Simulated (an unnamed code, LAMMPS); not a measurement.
# Liquid tetrahydrofuran at 320 K (91 atoms): a short ab initio trajectory, part 3 of 3

Wanted: a short trajectory of liquid tetrahydrofuran at 320 K (91 atoms) with its pair distributions.

unnamed code; Kohn-Sham DFT, revPBE+D3(BJ), PAW (set soft_2), plane waves.

The cell: 28 C, 7 O and 56 H. The network of contacts between molecules at the start is that of the classical potential that made the cell. The density was typed from a rule of thumb and may lie off the real one at this temperature. Only the Γ point is sampled, in a cell whose shortest periodic width is 10 Å.

So far, density (g/cm³): step 5 (structure statistics late in the run) 0.89.

### 6. Single point at the last frame

The last frame is solved once more, with the analyses that the dynamics left out.

Input file input.yaml:

```yaml
crystal:
  lattice:
    - [9.80193, 0.0, 0.0]
    - [0.0, 9.80193, 0.0]
    - [0.0, 0.0, 9.80193]
  atoms:
    - { symbol: C, position: [0.90257, 0.70576, 0.3774] }
    - { symbol: C, position: [0.81223, 0.79915, 0.46024] }
    - { symbol: C, position: [0.89281, 0.93097, 0.45155] }
    - { symbol: O, position: [0.03737, 0.89341, 0.44548] }
    - { symbol: C, position: [0.04586, 0.74569, 0.41109] }
    - { symbol: H, position: [0.88488, 0.71502, 0.26854] }
    - { symbol: H, position: [0.87974, 0.60166, 0.39619] }
    - { symbol: H, position: [0.78368, 0.76617, 0.56519] }
    - { symbol: H, position: [0.71823, 0.81179, 0.39715] }
    - { symbol: H, position: [0.87775, 0.00494, 0.53293] }
    - { symbol: H, position: [0.87062, 0.986, 0.3524] }
    - { symbol: H, position: [0.1129, 0.72999, 0.3213] }
    - { symbol: H, position: [0.08111, 0.6903, 0.49717] }
    - { symbol: C, position: [0.60691, 0.9133, 0.9645] }
    - { symbol: C, position: [0.50864, 0.02768, 0.02485] }
    - { symbol: C, position: [0.60824, 0.14832, 0.05079] }
    - { symbol: O, position: [0.73439, 0.0866, 0.08593] }
    - { symbol: C, position: [0.75151, 0.9891, 0.97872] }
    - { symbol: H, position: [0.57549, 0.88469, 0.86334] }
    - { symbol: H, position: [0.5975, 0.82172, 0.02869] }
    - { symbol: H, position: [0.47028, 0.99475, 0.11537] }
    - { symbol: H, position: [0.41668, 0.04111, 0.96423] }
    - { symbol: H, position: [0.57338, 0.21523, 0.13267] }
    - { symbol: H, position: [0.60982, 0.20521, 0.94965] }
    - { symbol: H, position: [0.78184, 0.04448, 0.88744] }
    - { symbol: H, position: [0.83055, 0.91062, 0.00285] }
    - { symbol: C, position: [0.76693, 0.51928, 0.80932] }
    - { symbol: C, position: [0.85684, 0.43381, 0.7096] }
    - { symbol: C, position: [0.76007, 0.32295, 0.6615] }
    - { symbol: O, position: [0.61989, 0.37754, 0.68709] }
    - { symbol: C, position: [0.63595, 0.51136, 0.73923] }
    - { symbol: H, position: [0.81268, 0.62048, 0.82611] }
    - { symbol: H, position: [0.76236, 0.46326, 0.9044] }
    - { symbol: H, position: [0.94227, 0.38926, 0.76777] }
    - { symbol: H, position: [0.90209, 0.48686, 0.62546] }
    - { symbol: H, position: [0.75954, 0.22606, 0.7135] }
    - { symbol: H, position: [0.77411, 0.29632, 0.54578] }
    - { symbol: H, position: [0.63111, 0.59243, 0.65865] }
    - { symbol: H, position: [0.55918, 0.52535, 0.80936] }
    - { symbol: C, position: [0.20876, 0.75467, 0.8481] }
    - { symbol: C, position: [0.23033, 0.65573, 0.96694] }
    - { symbol: C, position: [0.08591, 0.6197, 0.0141] }
    - { symbol: O, position: [0.0014, 0.73915, 0.97802] }
    - { symbol: C, position: [0.05451, 0.77103, 0.84265] }
    - { symbol: H, position: [0.24383, 0.7234, 0.75025] }
    - { symbol: H, position: [0.25859, 0.84676, 0.88012] }
    - { symbol: H, position: [0.28413, 0.70754, 0.05154] }
    - { symbol: H, position: [0.28493, 0.56247, 0.93261] }
    - { symbol: H, position: [0.08198, 0.60536, 0.12455] }
    - { symbol: H, position: [0.05436, 0.52401, 0.97002] }
    - { symbol: H, position: [0.02234, 0.69907, 0.76526] }
    - { symbol: H, position: [0.01035, 0.86276, 0.80691] }
    - { symbol: C, position: [0.07441, 0.22553, 0.23377] }
    - { symbol: C, position: [0.22632, 0.17869, 0.20122] }
    - { symbol: C, position: [0.31207, 0.27897, 0.29294] }
    - { symbol: O, position: [0.21255, 0.36135, 0.37875] }
    - { symbol: C, position: [0.08278, 0.28654, 0.37467] }
    - { symbol: H, position: [0.99717, 0.14501, 0.23358] }
    - { symbol: H, position: [0.03331, 0.30523, 0.16396] }
    - { symbol: H, position: [0.24124, 0.18206, 0.08486] }
    - { symbol: H, position: [0.25254, 0.07095, 0.22086] }
    - { symbol: H, position: [0.38592, 0.35849, 0.24475] }
    - { symbol: H, position: [0.37264, 0.2225, 0.36967] }
    - { symbol: H, position: [0.07771, 0.20938, 0.45872] }
    - { symbol: H, position: [0.00094, 0.36155, 0.39883] }
    - { symbol: C, position: [0.44366, 0.76454, 0.48162] }
    - { symbol: C, position: [0.47444, 0.62785, 0.40889] }
    - { symbol: C, position: [0.42576, 0.63798, 0.25436] }
    - { symbol: O, position: [0.37167, 0.77406, 0.24442] }
    - { symbol: C, position: [0.42323, 0.85556, 0.35726] }
    - { symbol: H, position: [0.51579, 0.81274, 0.55871] }
    - { symbol: H, position: [0.34402, 0.75993, 0.53237] }
    - { symbol: H, position: [0.4232, 0.54449, 0.46342] }
    - { symbol: H, position: [0.57935, 0.61048, 0.42111] }
    - { symbol: H, position: [0.34756, 0.56307, 0.23958] }
    - { symbol: H, position: [0.51132, 0.63547, 0.18216] }
    - { symbol: H, position: [0.53076, 0.89012, 0.33074] }
    - { symbol: H, position: [0.35563, 0.93751, 0.36193] }
    [... 7 atom lines left out ...]
    - { symbol: H, position: [0.40333, 0.2014, 0.59633] }
    - { symbol: H, position: [0.41833, 0.17321, 0.77475] }
    - { symbol: H, position: [0.2004, 0.36559, 0.66991] }
    - { symbol: H, position: [0.33674, 0.3922, 0.77545] }
    - { symbol: H, position: [0.13735, 0.06195, 0.88121] }
    - { symbol: H, position: [0.03825, 0.14413, 0.75446] }
kpoints:
  mp_grid: { grid: [1, 1, 1] }
hamiltonian:
  xc: revpbe
  dispersion: d3bj
scf:
  occupations: { method: fixed }
output:
  forces: true
  stress: true
  populations: true
  dos:
    method: { smearing: { sigma: 0.15 } }
    de: 0.1
    projected: { site_lists: { C: [C], H: [H], O: [O] } }
  eigenvalues: true
  write_density: true
  write_potential: true
  volumetric_format: npy
  elf: true
```

Run with:

```console
$ dft run input.yaml --threads 4 --pin off --max-ram 8192MiB --backend cpu --events-out ev --progress --plain --runs-dir out
```

Numbers of over 12 decimals in the logs are rounded to 6 here.

What it wrote:

```text
[...]
Crystal: 91 atoms, lattice volume = 941.748 Å³
Basis set: ecut = 420 eV, 18349 PW (Γ), exchange–correlation on 144×144×144 points (8 copies of the dense FFT grid, shifted against one another)
Bands: 196, of which v1, the nominal top of the filled ones, is band 105 counted from 1 (104 counted from 0)
Symmetry: 1 space group operations
[...]
k-points: 1
[...]
SCF iter   1: F=—  HF=-11938.212231 eV  |F-HF|=—  |Δ(HF+E_count)|=         —  Δρ=6.75e-3  dr2=4.95e-1  ethr=1.77e-3  ⟨swp⟩=5.0  Hψ=682  notcnv=0  defer=89
[...]
SCF iter  10: F=-11938.153499 eV  HF=-11938.153499 eV  |F-HF|=2.12e-8  |Δ(HF+E_count)|=   1.25e-7  Δρ=9.86e-7  dr2=8.36e-9  ethr=4.76e-11  ⟨swp⟩=10.0  Hψ=1112  notcnv=0
SCF 1 converged in 10 iterations: F = -11938.153499 eV  dr2 = 8.36e-9
[...]
WARN: The input density's exchange-correlation potential varies sharply where the density is thin. Do not read a vacuum level from v_tot or v_xc, or from such a field of the output density. On a cell that repeats whose density bears no net charge and no dipole along the vacuum's axis use v_es (v_loc + v_h of the components); [...]
SCF converged after 10 iterations
Free energy (F): -11938.153499 eV
[...]
Internal energy: -11938.153499 eV  (E = F + TS)
E sigma→0 (E₀):  -11938.153499 eV
Fermi energy:    -0.989025 eV
[...]
--- Forces (eV/Å), atoms counted from 1 ---
  atom   1  C     -0.17500218    -0.37804477    -0.21913007
  atom   2  C     -1.33611376     0.67366991    -0.74253800
  atom   3  C      0.68222140     0.54768434    -1.22157920
  atom   4  O     -0.00830621    -0.76768271     0.15664515
  atom   5  C     -0.13137159     1.38737918    -1.05651450
  atom   6  H     -0.20938737     0.50813130    -0.42790080
  atom   7  H     -0.04828275    -1.37913508     0.47303233
  atom   8  H      0.41915150     0.03205450    -0.51198224
  atom   9  H      0.16919784     0.00647920     0.81682277
  atom  10  H      0.03837855     0.04669282     0.43753712
  atom  11  H     -0.10765750    -0.42770941     0.70166674
  atom  12  H      0.09132745     0.28148239     0.53802109
  atom  13  H      0.74410725    -0.51324718     1.08353928
  atom  14  C      0.05083719     1.57952731     1.11280227
[...]
atom  90  H     -0.27250524    -0.47206060     0.60408879
  atom  91  H     -1.14406383    -0.15897814    -0.33883389
  max |Σ_I F_I| component: 8.76e-5 eV/Å
--- Stress (GPa, compression-positive) ---
        0.938079      -0.436697       0.293381
       -0.436698       0.859276      -1.502271
        0.293381      -1.502271      -0.483560
  P = ⅓ Tr σ = 0.4379 GPa (4.379 kbar)
--- Band table (eV) ---
[...]
--- Löwdin populations: 91 sites ---
  site symbol       q [e]
     0      C      4.2905
     1      C      4.2641
     2      C      4.0500
[...]
90      H      0.8210
  spilling = 0.013574 (of n_electrons = 210.000000)
```

Elapsed: 9.2 s, on 4 threads of Arm Neoverse V1, shared host; peak memory 0.93 GiB; 34 s of CPU time.

The program notes that the exchange-correlation potential is rough where the density is thin.

Read from the output:

```yaml
free_energy: -11938.1535 eV
free_energy_per_atom: -131.1885 eV/atom
scf_cycles: 10
pressure: 0.4379 GPa
r_m_s_force_component: 0.7857 eV/Å
longest_force: 3.226 eV/Å
fermi_energy: -0.989 eV
spacing_of_highest_filled_and_lowest_empty_level: 4.609 eV
spilling_of_the_projection: 0.01357
```

Length of the force by element:

```
element  coordination  atoms  mean length of the force (eV/Å)  spread  least  most
      C           all     28                             1.62   0.705  0.311  3.05
      H           all     56                            0.961   0.621  0.177  3.23
      O           all      7                            0.969   0.422  0.240  1.56
```

Löwdin charges by element (they lack the spilled electrons, 0.031 e an atom on average):

```
element  coordination  atoms  mean charge (e)  spread   least    most
      C           all     28           -0.170   0.115  -0.307  -0.036
      H           all     56            0.182  0.0175   0.135   0.217
      O           all      7           -0.371  0.0179  -0.392  -0.336
```

Density of states as counts of states in windows of 1 eV (from the Fermi level), total and the larger projections:

```
from (eV)  to (eV)  total   C p  H s  O p  C s
      -10       -9   15.8   4.6  4.3  0.8  5.0
       -9       -8   12.2   3.5  3.3  1.1  3.8
       -8       -7    0.9   0.6  0.2  0.1  0.0
       -7       -6   24.9  15.3  5.3  3.1  0.2
       -6       -5   13.7   7.6  3.3  2.3  0.3
       -5       -4   21.9  12.0  5.6  3.8  0.2
       -4       -3   16.6  10.4  4.1  1.7  0.2
       -3       -2   36.3  21.9  8.3  5.0  0.3
       -2       -1   11.6   5.4  2.7  2.9  0.1
       -1        0   11.0   1.1  1.8  7.9  0.1
        0        1    3.0   0.2  0.5  2.2  0.0
        1        4    0.0   0.0  0.0  0.0  0.0
        4        5    2.0   0.2  0.9  0.0  0.4
```

With fixed occupations the program's Fermi level is the highest filled level; weight inside the gap is the broadening of levels at its edges.

Between -21 and -10 eV lie 42 more states.

The levels nearest the highest filled one (over half full), pooled over k-points and spins:

```csv
level less the highest filled one (eV),occupation
-0.421,2
-0.276,2
-0.217,2
-0.106,2
-0.0513,2
0,2
4.61,0
5.33,0
5.39,0
5.60,0
5.67,0
5.77,0
```

ELF in the ab plane at fractional z = 0.377, with atoms of C and H and O within 0.2 Å of it. It is the smooth field of the valence electrons, not physical close to the nuclei.

Ten even steps from '_' (0.00 × 1e-1) to '@' (9.98 × 1e-1), each cell a mean:
```
--**##++::____::%%@@@@@@++--**%%##::______..**@@@@@@**::
##%%%%##--____--@@@@@@@@****%%@@%%::________::##%%%%==--
##%%##++..____..**%%@@**--##@@@@##....++**==::--====::==
++**==::________..==++----**####==__==@@@@%%++--::..__::
==++++==--..______..==******--::____**@@@@@@**====--::--
**==##%%%%==________..--==--..______--%%@@##++**##++**##
##++%%@@%%++__________..------::..____::--::--**==..==@@
**==**##**--________..--**++++****++..______::++++--==##
::..::::::__________::++**==++%%@@@@**______==%%@@@@##++
____________________::++**==**%%@@@@%%..__..**@@@@@@@@==
____________________..==**++++**%%@@##..__..**@@@@@@%%--
________..::::________--==--::--==++--______--####++::__
::..____==####++..______....__________________________..
@@**....**%%%%##==________________________________..++%%
@@@@==--**##**##++..______________________________**@@@@
@@@@**++##++==**++::......________________________**@@@@
%%**..--##******====****==..______________________::**%%
====--====------==%%@@@@%%++..______________________..--
--++##**--____..**@@@@@@@@%%::________________________..
..--++==..____..==@@@@@@@@##::__________________________
____....________..==****++::____________________________
____________________________________________..----::____
__________________________________________::++%%%%##==__
__::::..________--##%%**::....--::________::##@@@@@@**..
```
Columns run along a (9.8 Å), rows up along b (9.8 Å). Atoms in or near the plane, at fractional coordinates: C at (0.90, 0.71), H at (0.88, 0.60), H at (0.72, 0.81), O at (0.21, 0.36), C at (0.08, 0.29), H at (0.37, 0.22), C at (0.42, 0.86), H at (0.36, 0.94).

Electrostatic potential energy in the ab plane at fractional z = 0.377, with atoms of C and H and O within 0.2 Å of it. With pseudopotentials it is smooth inside the atoms' cores, unlike the true potential.

Values in eV, 13 rows by 16 columns, each cell a mean:
```
  2   5   5   5   3 -17 -11  -1   2   3   4   4   3  -6 -13   0
 -6   0   5   5   4  -6 -37 -32  -4   1   2  -1   1   0  -2   0
-18 -13   2   4   4   0 -19 -16   1   3   1 -18  -6  -4  -7  -4
-30 -24   0   4   4   3   0  -4  -1   3   3   3   1 -15 -42 -25
  0   1   4   4   4   3  -5 -37 -22  -2   3   4   3  -8 -30  -8
  4   4   5   5   5   4   0 -15  -7   0   3   4   4  -3 -11   2
  4   5   5   5   5   5   4   3   4   4   4   4   4   3   3   4
 -4   2  -4 -22  -7   4   4   4   4   4   4   4   4   4   3   0
-23 -28 -24 -39 -18   0   3   4   4   4   4   4   4   4   4  -5
-17 -39 -16  -2  -2 -10 -11   3   4   4   4   4   4   4   4   2
  2  -1   2   3   3  -5 -10   3   4   4   4   4   4   4   4   4
  4   4   4   4   4   4   4   4   4   4   4   4   4   4   4   4
  5   5   5   5   4   3   3   4   4   4   4   4   4  -2  -4   3
```
Columns run along a (9.8 Å; values clipped at the 3rd and 97th percentile), rows up along b (9.8 Å). Atoms in or near the plane, at fractional coordinates: C at (0.90, 0.71), H at (0.88, 0.60), H at (0.72, 0.81), O at (0.21, 0.36), C at (0.08, 0.29), H at (0.37, 0.22), C at (0.42, 0.86), H at (0.36, 0.94).

Mean Löwdin charges: C -0.17, H +0.18, O -0.37 e (they miss 1.4 % of the electrons, so they add up to more than the cell's charge). The largest share in the top eV of filled states is O p (73 % of the projected weight), and in the lowest eV of empty states H s (54 % of the projected weight).

The surroundings of H21, which bears the longest force, nearest first, numbered as they follow in the input and with coordinates relative to it.

| atom | x | y | z | distance (Å) | bonds | Löwdin charge (e) | Fx | Fy | Fz (eV/Å) |
| --- | --- | --- | --- | --- | --- | --- | --- | --- | --- |
| H21 | 0.00 | 0.00 | 0.00 | 0.00 | 1 | 0.21 | -0.92 | -1.09 | 2.89 |
| C15 | 0.38 | 0.32 | -0.89 | 1.02 | 4 | -0.31 | 1.56 | -0.18 | -1.95 |
| H22 | -0.53 | 0.45 | -1.48 | 1.64 | 1 | 0.18 | 0.14 | 0.64 | -0.56 |
| C16 | 1.35 | 1.51 | -0.63 | 2.12 | 4 | -0.05 | -1.47 | 0.11 | -1.26 |
| C14 | 1.34 | -0.80 | -1.48 | 2.15 | 4 | -0.30 | 0.05 | 1.58 | 1.11 |
| H20 | 1.25 | -1.70 | -0.85 | 2.27 | 1 | 0.18 | 0.40 | 0.11 | -0.04 |
| H23 | 1.01 | 2.16 | 0.17 | 2.39 | 1 | 0.20 | 0.17 | 0.14 | 0.11 |
| H77 | 0.59 | -1.03 | 2.11 | 2.42 | 1 | 0.13 | -0.85 | 0.22 | -0.15 |
| H61 | -2.13 | 0.75 | 1.03 | 2.49 | 1 | 0.18 | -0.51 | 0.28 | 0.59 |
| O69 | -0.97 | -2.16 | 1.26 | 2.69 | 2 | -0.36 | -0.52 | 0.24 | 0.53 |

The column of bonds counts only the pairs H-C within 1.34 Å, C-C within 1.85 Å, C-O within 1.73 Å; other neighbours, such as metal atoms beside each other in a compound, aren't counted, and periodic images can show an atom twice.

### 7. A run with a doubtful setting

The input is spoilt on purpose; the run shows how that looks.

This step: Kohn-Sham DFT, revPBE+D3(BJ), PAW (set soft_2), localised support functions (low) (unnamed code).

input.yaml, the sections that differ from step 6:

```yaml
scf:
  occupations: { method: tetrahedron }
  eigensolver: { kind: { support_functions: { accuracy: low } } }
  max_iter: 50
output:
  forces: true
# crystal, kpoints, hamiltonian: as in step 6
```

What it wrote:

```text
Error: scf.eigensolver.kind.support_functions with scf.occupations.method: tetrahedron|tetrahedron_uncorrected — tetrahedra are not implemented on support functions; set another scf.occupations.method, or use scf.eigensolver.kind: auto
```

Wall time 0.03 s (4 threads); peak memory 0.032 GiB.

The input was rejected at the start.

The program's message: “Error: scf.eigensolver.kind.support_functions with scf.occupations.method: tetrahedron|tetrahedron_uncorrected — tetrahedra are not implemented on support functions; set another scf.occupations.method …”

The fault in the input: tetrahedra on support functions (support_functions.accuracy = "low" and scf.occupations.method = "tetrahedron"). The fix is to go back to the occupations of the reference.

### 8. Summary of results

| Quantity | Value |
| --- | --- |
| mean temperature, second half | 303.4 K |
| temperature swing, second half | 20.82 K |
| slope of the conserved energy against time, by least squares | -0.0662 meV/atom/ps |
| free energy per atom | -131.1885 eV/atom |
| pressure | 0.4379 GPa |
| r.m.s. force component | 0.7857 eV/Å |
| gap (highest filled to lowest empty level) | 4.609 eV |
| wall time of the 3 DFT runs | 33 min |

What this shows: Over the second half of 400 fs the temperature averages 303 K with swings of 21 K r.m.s. The conserved energy stays within 0.11 meV/atom, peak to peak. The run spans 0.40 ps, too short for its means to be equilibrium values. Counting bonds as in the table, all C atoms have 4, all H atoms have 1 and all O atoms have 2 bonded neighbours. The highest filled and lowest empty levels differ by 4.61 eV (at Γ alone); a semilocal functional tends to put such gaps too low. In a disordered cell it changes from sample to sample and from frame to frame.

Caveats: The network of contacts between molecules at the start is that of the classical potential that made the cell; DFT moved the atoms only locally, and no bond changed. The pressure of a single frame lacks the kinetic term, about 0.40 GPa here.

[Logs are printed without paths, hosts, clocks, repeated set-up lines and the standing remarks that a program may print on its own settings, such as how far it seeks lower states.]

[Hosts, paths, dates, database ids (printed as entryN), source tags and the programs' standing remarks are cut or masked in the printed files.]
